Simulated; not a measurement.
Consider Li3SF (invented, antiperovskite type), space group Pm-3m.

It takes space group Pm-3m (No. 221, cubic). Conventional cell: a = 4.463 Å, b = 4.463 Å, c = 4.463 Å, α = 90.00°, β = 90.00°, γ = 90.00°. Nearest to F lie 12 Li at 3.16 Å. S has 6 Li at 2.23 Å nearest. Li has 2 S at 2.23 Å nearest. Farther neighbours and most contacts between anions are not listed.

```cif
data_structure
_symmetry_space_group_name_H-M 'P 1'
_symmetry_Int_Tables_number 1
_cell_length_a 4.4631
_cell_length_b 4.4631
_cell_length_c 4.4631
_cell_angle_alpha 90.000
_cell_angle_beta 90.000
_cell_angle_gamma 90.000
_cell_volume 88.90
loop_
_atom_site_label
_atom_site_type_symbol
_atom_site_fract_x
_atom_site_fract_y
_atom_site_fract_z
_atom_site_occupancy
F1 F 0.00000 0.00000 0.00000 1
S2 S 0.50000 0.50000 0.50000 1
Li3 Li 0.50000 0.50000 0.00000 1
Li4 Li 0.50000 0.00000 0.50000 1
Li5 Li 0.00000 0.50000 0.50000 1
```

Level of theory: DFT PBEsol, scalar-relativistic, plane waves, PAW; PAW set soft_1. Settings: cutoff 420 eV, 6×6×6 k-mesh, Gaussian occupations, smearing width 0.01 eV, band mesh 12×12×12, PAW set soft 1. Semilocal functionals usually give gaps that are too small, and light masses that are too light along with them. The structure was built on a prototype and is not known to exist; its stability against other structures was not tested.

Give the electronic bands at this level of theory.

The 22 valence electrons fill 11 bands exactly, which allows a gap. The path shows an indirect gap of 3.90 eV (valence top at M, conduction bottom at Γ). The least direct gap is 4.09 eV.

Electronic bands along the path, in eV, zero at the Fermi level of the run; v1 is the highest filled band, c1 the lowest empty one:

```
    point     v4     v3     v2     v1    c1    c2    c3    c4
        Γ  -3.35  -2.14  -2.14  -2.14  1.95  5.79  5.79  8.12
  halfway  -3.21  -2.37  -2.23  -2.23  2.77  5.47  5.99  6.48
        X  -3.02  -2.58  -2.37  -2.37  4.37  4.45  5.69  5.69
  halfway  -2.95  -2.34  -2.20  -2.17  3.07  4.86  5.64  5.65
        M  -2.88  -2.32  -1.95  -1.95  2.19  5.61  5.61  5.99
  halfway  -3.10  -2.45  -2.27  -2.06  3.09  4.70  5.70  6.46
        Γ  -3.35  -2.14  -2.14  -2.14  1.95  5.79  5.79  8.12
  halfway  -3.21  -2.27  -2.22  -2.22  3.30  4.49  4.49  5.84
        R  -2.74  -2.64  -2.64  -2.64  3.25  3.25  3.25  7.97
  halfway  -2.88  -2.50  -2.17  -2.10  3.17  3.85  4.47  6.14
        X  -3.02  -2.58  -2.37  -2.37  4.37  4.45  5.69  5.69
jump to R  -2.74  -2.64  -2.64  -2.64  3.25  3.25  3.25  7.97
  halfway  -2.81  -2.49  -2.15  -2.15  2.69  3.92  3.92  6.80
        M  -2.88  -2.32  -1.95  -1.95  2.19  5.61  5.61  5.99
```

Measured cost of this study's runs, whether or not they are used above (PBEsol, Li3SF, 5 atoms, cutoff 420 eV), all on 4 threads of Intel Xeon Platinum 8559C (Emerald Rapids), shared host:

| run | k-mesh | dense mesh | runs | wall time |
| --- | --- | --- | --- | --- |
| SCF | 4×4×4 | – | 1 | 0.4 s |
| SCF | 6×6×6 | – | 1 | 0.56 s |
| SCF, dense-mesh levels and bands, from a saved state | 6×6×6 | 12×12×12 | 1 | 1.3 s |
| SCF and states at listed k-points, from a saved state | 6×6×6 | – | 1 | 1.6 s |
| SCF and states at listed k-points | 4×4×4 | – | 6 | 0.53 to 0.62 s each |
| DFPT phonons | 6×6×6 | – | 1 | 11 s |

Each time is that of one step. Some steps read the files of earlier runs, which need not all be listed here.

[Launcher and loader lines and one remark on files are left out of these logs.]

[Logs are printed without paths, hosts, clocks, repeated set-up lines and the standing remarks that a program may print on its own settings, such as how far it seeks lower states.]

[Hosts, paths, dates, database ids (printed as entryN), source tags and the programs' standing remarks are cut or masked in the printed files.]
